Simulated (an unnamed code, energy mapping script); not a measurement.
# EuO in the rock-salt structure: energy mapping under PBE+U (18 eV)

Wanted: the magnetic order of EuO in the rock-salt structure, its couplings and an estimate of its ordering temperature, by PBE+U (18 eV).

Calculated with the unnamed code; PBE with U = 18 eV on Eu f, ortho-atomic projectors; plane waves, U on orthogonalised atomic orbitals unless named otherwise, collinear spin, no spin–orbit coupling.

Most raw output is cut from this account.

### Step 1. The structure

The structure is cubic, space group Fm-3m (No. 225). Conventional cell: a = 5.180 Å, b = 5.180 Å, c = 5.180 Å, α = 90.00°, β = 90.00°, γ = 90.00°. Nearest to Eu lie 6 O at 2.59 Å. Nearest to O lie 6 Eu at 2.59 Å. rocksalt prototype, lattice guessed from radii. Farther neighbours and most contacts between anions are not listed.

This cell was built for the study (rocksalt prototype, lattice guessed from radii), not taken from an experiment; the compound need not form in this structure.

The cell was relaxed beforehand in the unnamed code under PBE with U = 6 eV on Eu f, ortho-atomic projectors, from parallel moments.

A Hubbard U penalises fractional filling of the shell. It raises the cost of virtual hops to the neighbours, so couplings that rest on such hops usually weaken.

### Step 2. Order 1: parallel, cell A of 4 atoms

The parallel order is the zero of energy for this cell and mesh.

input.yaml reads:

```yaml
crystal:
  lattice:
    - [0.0, -2.58989784, -2.58989784]
    - [0.0, 2.58989784, -2.58989784]
    - [5.17979568, 0.0, 0.0]
  atoms:
    - { symbol: Eu, position: [0.5, 0.5, 0.5], spin: 7.0 }
    - { symbol: Eu, position: [0.0, 0.0, 0.0], spin: 7.0 }
    - { symbol: O, position: [0.5, 0.5, 0.0] }
    - { symbol: O, position: [0.0, 0.0, 0.5] }
magnetization:
  spin_polarized: true
kpoints:
  mp_grid: { grid: [7, 7, 5] }
hamiltonian:
  xc: pbe
  hubbard:
    sites: [{ species: Eu, l: f, u_eff: 18.0 }]
    projectors: ortho-atomic
scf:
  occupations: { method: fermi_dirac, width: 0.05 }
  max_iter: 100
output:
  eigenvalues: true
```

On the command line:

```console
$ dft run input.yaml --threads 4 --pin off --max-ram 8192MiB --backend cpu --events-out ev --progress --plain --runs-dir out
```

It took 54 s on 4 threads of Arm Neoverse N1, shared host; peak memory 0.48 GiB; 3.1 min of CPU time.

The run ends ferromagnetic.

### Step 3. Order 2: compensated +−, cell A of 4 atoms

This order reverses 8 of the 12 neighbours at 3.66 Å, 0 of the 6 neighbours at 5.18 Å and 16 of the 24 neighbours at 6.34 Å, counted for an average magnetic atom.

input.yaml, as its differences from that of step 2:

```diff
@@ -7,3 +7,3 @@
     - { symbol: Eu, position: [0.5, 0.5, 0.5], spin: 7.0 }
-    - { symbol: Eu, position: [0.0, 0.0, 0.0], spin: 7.0 }
+    - { symbol: Eu, position: [0.0, 0.0, 0.0], spin: -7.0 }
     - { symbol: O, position: [0.5, 0.5, 0.0] }
```

Run time: 19 s. Hardware: 4 threads; peak memory 0.47 GiB; 68 s of CPU time.

The run ends antiferromagnetic, 7.28 meV a magnetic atom above the parallel order of its cell.

### Step 4. Run 3 (parallel; cell B, 4 atoms)

A new cell needs its own zero of energy.

This run holds the same structure in another cell (c 5.180 → 6.344 Å, α 90.0 → 73.2°, β 90.0 → 73.2°, γ 90.0 → 60.0°).

input.yaml, the sections that differ from step 3:

```yaml
crystal:
  lattice:
    - [0.0, -2.58989784, -2.58989784]
    - [-2.58989784, 0.0, -2.58989784]
    - [2.58989784, 2.58989784, -5.17979568]
  atoms:
    - { symbol: Eu, position: [0.5, 0.5, 0.5], spin: 7.0 }
    - { symbol: Eu, position: [0.0, 0.0, 0.0], spin: 7.0 }
    - { symbol: O, position: [0.75, 0.75, 0.75] }
    - { symbol: O, position: [0.25, 0.25, 0.25] }
kpoints:
  mp_grid: { grid: [8, 8, 8] }
# magnetization, hamiltonian, scf, output: as in step 3
```

Elapsed: 98 s, on 4 threads; peak memory 0.64 GiB.

The run ends ferromagnetic. For each magnetic atom its energy differs from the parallel run of the first cell by -0.20 meV, an error that one common reference would have brought in.

### Step 5. Order 4: compensated +−, cell B of 4 atoms

This order reverses 6 of the 12 neighbours at 3.66 Å, 6 of the 6 neighbours at 5.18 Å and 12 of the 24 neighbours at 6.34 Å, counted for an average magnetic atom.

input.yaml, as its differences from that of step 4:

```diff
@@ -7,3 +7,3 @@
     - { symbol: Eu, position: [0.5, 0.5, 0.5], spin: 7.0 }
-    - { symbol: Eu, position: [0.0, 0.0, 0.0], spin: 7.0 }
+    - { symbol: Eu, position: [0.0, 0.0, 0.0], spin: -7.0 }
     - { symbol: O, position: [0.75, 0.75, 0.75] }
```

Run time: 34 s. Hardware: 4 threads; peak memory 0.62 GiB; 2.1 min of CPU time.

The run ends antiferromagnetic, 5.12 meV a magnetic atom above the parallel order of its cell.

### Step 6. Parallel start in cell C (6 atoms)

The parallel order again, as the reference for this cell.

input.yaml, the sections that differ from step 5:

```yaml
crystal:
  lattice:
    - [0.0, 2.58989784, 2.58989784]
    - [0.0, 2.58989784, -2.58989784]
    - [-7.76969352, -2.58989784, 0.0]
  atoms:
    - { symbol: Eu, position: [0.0, 0.0, 0.0], spin: 7.0 }
    - { symbol: Eu, position: [0.333333333, 0.333333333, 0.666666667], spin: 7.0 }
    - { symbol: Eu, position: [0.666666667, 0.666666667, 0.333333333], spin: 7.0 }
    - { symbol: O, position: [0.833333333, 0.833333333, 0.666666667] }
    - { symbol: O, position: [0.166666667, 0.166666667, 0.333333333] }
    - { symbol: O, position: [0.5, 0.5, 0.0] }
kpoints:
  mp_grid: { grid: [7, 7, 7] }
# magnetization, hamiltonian, scf, output: as in step 5
```

The job ended after 3.5 min (4 threads; peak memory 0.78 GiB; 12 min of CPU time).

The run ends ferromagnetic. For each magnetic atom its energy differs from the parallel run of the first cell by -0.10 meV, an error that one common reference would have brought in.

### Step 7. Run 6 (uncompensated ++−; cell C, 6 atoms)

This order reverses 5.33 of the 12 neighbours at 3.66 Å, 1.33 of the 6 neighbours at 5.18 Å and 16 of the 24 neighbours at 6.34 Å, counted for an average magnetic atom.

input.yaml, as its differences from that of step 6:

```diff
@@ -8,3 +8,3 @@
     - { symbol: Eu, position: [0.333333333, 0.333333333, 0.666666667], spin: 7.0 }
-    - { symbol: Eu, position: [0.666666667, 0.666666667, 0.333333333], spin: 7.0 }
+    - { symbol: Eu, position: [0.666666667, 0.666666667, 0.333333333], spin: -7.0 }
     - { symbol: O, position: [0.833333333, 0.833333333, 0.666666667] }
```

Elapsed: 68 s, on 4 threads; peak memory 0.77 GiB; 4.1 min of CPU time.

The run ends ferrimagnetic, 4.77 meV a magnetic atom above the parallel order of its cell.

### Step 8. Parallel start in cell D (6 atoms)

This run holds the same structure in another cell (c 8.190 → 8.972 Å, α 102.9 → 90.0°, β 102.9 → 90.0°, γ 90.0 → 120.0°).

input.yaml, the sections that differ from step 7:

```yaml
crystal:
  lattice:
    - [0.0, 2.58989784, 2.58989784]
    - [-2.58989784, 0.0, -2.58989784]
    - [-5.17979568, -5.17979568, 5.17979568]
  atoms:
    - { symbol: Eu, position: [0.0, 0.0, 0.0], spin: 7.0 }
    - { symbol: Eu, position: [0.333333333, 0.666666667, 0.666666667], spin: 7.0 }
    - { symbol: Eu, position: [0.666666667, 0.333333333, 0.333333333], spin: 7.0 }
    - { symbol: O, position: [0.666666667, 0.333333333, 0.833333333] }
    - { symbol: O, position: [0.0, 0.0, 0.5] }
    - { symbol: O, position: [0.333333333, 0.666666667, 0.166666667] }
kpoints:
  mp_grid: { grid: [8, 8, 3] }
# magnetization, hamiltonian, scf, output: as in step 7
```

Wall time 2.1 min (4 threads); peak memory 0.66 GiB; 7.2 min of CPU time.

The run ends ferromagnetic. For each magnetic atom its energy differs from the parallel run of the first cell by -0.17 meV, an error that one common reference would have brought in.

### Step 9. Run 8 (uncompensated ++−; cell D, 6 atoms)

This order reverses 4 of the 12 neighbours at 3.66 Å, 4 of the 6 neighbours at 5.18 Å and 12 of the 24 neighbours at 6.34 Å, counted for an average magnetic atom.

input.yaml, as its differences from that of step 8:

```diff
@@ -8,3 +8,3 @@
     - { symbol: Eu, position: [0.333333333, 0.666666667, 0.666666667], spin: 7.0 }
-    - { symbol: Eu, position: [0.666666667, 0.333333333, 0.333333333], spin: 7.0 }
+    - { symbol: Eu, position: [0.666666667, 0.333333333, 0.333333333], spin: -7.0 }
     - { symbol: O, position: [0.666666667, 0.333333333, 0.833333333] }
```

The job ended after 37 s (4 threads; peak memory 0.64 GiB).

The run ends ferrimagnetic, 3.45 meV a magnetic atom above the parallel order of its cell.

### Step 10. Order 9: parallel, cell E of 6 atoms

This run holds the same structure in another cell (b 3.663 → 5.180 Å, c 8.972 → 6.344 Å, α 90.0 → 114.1°, β 90.0 → 106.8°, γ 120.0 → 90.0°).

input.yaml, the sections that differ from step 9:

```yaml
crystal:
  lattice:
    - [0.0, -2.58989784, -2.58989784]
    - [-5.17979568, 0.0, 0.0]
    - [2.58989784, 5.17979568, -2.58989784]
  atoms:
    - { symbol: Eu, position: [0.666666667, 0.666666667, 0.333333333], spin: 7.0 }
    - { symbol: Eu, position: [0.333333333, 0.333333333, 0.666666667], spin: 7.0 }
    - { symbol: Eu, position: [0.0, 0.0, 0.0], spin: 7.0 }
    - { symbol: O, position: [0.666666667, 0.166666667, 0.333333333] }
    - { symbol: O, position: [0.333333333, 0.833333333, 0.666666667] }
    - { symbol: O, position: [0.0, 0.5, 0.0] }
kpoints:
  mp_grid: { grid: [7, 7, 7] }
# magnetization, hamiltonian, scf, output: as in step 9
```

Elapsed: 5.6 min, on 4 threads; peak memory 0.96 GiB.

The run ends ferromagnetic. For each magnetic atom its energy differs from the parallel run of the first cell by -0.16 meV, an error that one common reference would have brought in.

### Step 11. Order 10: uncompensated ++−, cell E of 6 atoms

This order reverses 6.67 of the 12 neighbours at 3.66 Å, 2.67 of the 6 neighbours at 5.18 Å and 8 of the 24 neighbours at 6.34 Å, counted for an average magnetic atom.

input.yaml, as its differences from that of step 10:

```diff
@@ -8,3 +8,3 @@
     - { symbol: Eu, position: [0.333333333, 0.333333333, 0.666666667], spin: 7.0 }
-    - { symbol: Eu, position: [0.0, 0.0, 0.0], spin: 7.0 }
+    - { symbol: Eu, position: [0.0, 0.0, 0.0], spin: -7.0 }
     - { symbol: O, position: [0.666666667, 0.166666667, 0.333333333] }
```

The job ended after 2.3 min (4 threads; peak memory 0.92 GiB; 6.4 min of CPU time).

The run ends ferrimagnetic, 5.88 meV a magnetic atom above the parallel order of its cell.

### Step 12. The fit

Each energy difference is a sum of couplings weighted by the pairs that the order reverses. A few near shells are fitted to the differences by least squares. Energies are those extrapolated to zero occupation width, not the free energies F.

The orders that converged (zero: parallel moments in the same cell):

```csv
order,atoms,energy (meV a magnetic atom),moments (μB),moments kept as typed,"opposed neighbours at 3.66, 5.18, 6.34 Å"
parallel in cell A,4,0.00,6.83,yes,"0, 0, 0"
compensated +− in cell A,4,7.28,6.82,yes,"8, 0, 16"
parallel in cell B,4,0.00,6.83,yes,"0, 0, 0"
compensated +− in cell B,4,5.12,6.82,yes,"6, 6, 12"
parallel in cell C,6,0.00,6.83,yes,"0, 0, 0"
uncompensated ++− in cell C,6,4.77,6.82,yes,"5.33, 1.33, 16"
parallel in cell D,6,0.00,6.83,yes,"0, 0, 0"
uncompensated ++− in cell D,6,3.45,6.82,yes,"4, 4, 12"
parallel in cell E,6,0.00,6.83,yes,"0, 0, 0"
uncompensated ++− in cell E,6,5.88,6.82,yes,"6.67, 2.67, 8"
```

Couplings from the energies, with E = −Σ J e·e over ordered pairs:

```csv
pair,distance (Å),neighbours,J (meV)
Eu–Eu,3.66,12,0.450
Eu–Eu,5.18,6,-0.0269
Eu–Eu,6.34,24,0.00227
Eu–Eu,7.33,12,-0.00142
```

The input holds a fault put in on purpose (an enormous U); how much that matters here was not tested apart from the other changes.

The first set of runs (PBE+U (6 eV)) serves for comparison.

```
                           quantity  this set  first set
                   J at 3.66 Å, meV     0.450       1.19
                   J at 5.18 Å, meV   -0.0269      0.336
                   J at 6.34 Å, meV   0.00227    0.00521
                   J at 7.33 Å, meV  -0.00142     0.0116
ordering temperature, mean field, K      40.8        128
```

The coupling that led in the first set goes from 1.19 to 0.450 meV.

[Logs and program files are shortened in this print: banners, set-up blocks, solver, clock and traceback lines can be left out without a mark of their own.]

[Logs are printed without paths, hosts, clocks, repeated set-up lines and the standing remarks that a program may print on its own settings, such as how far it seeks lower states.]

[Hosts, paths, dates, database ids (printed as entryN), source tags and the programs' standing remarks are cut or masked in the printed files.]

[Where a cell is said to come from a database of computed structures, the database is the Materials Project.]
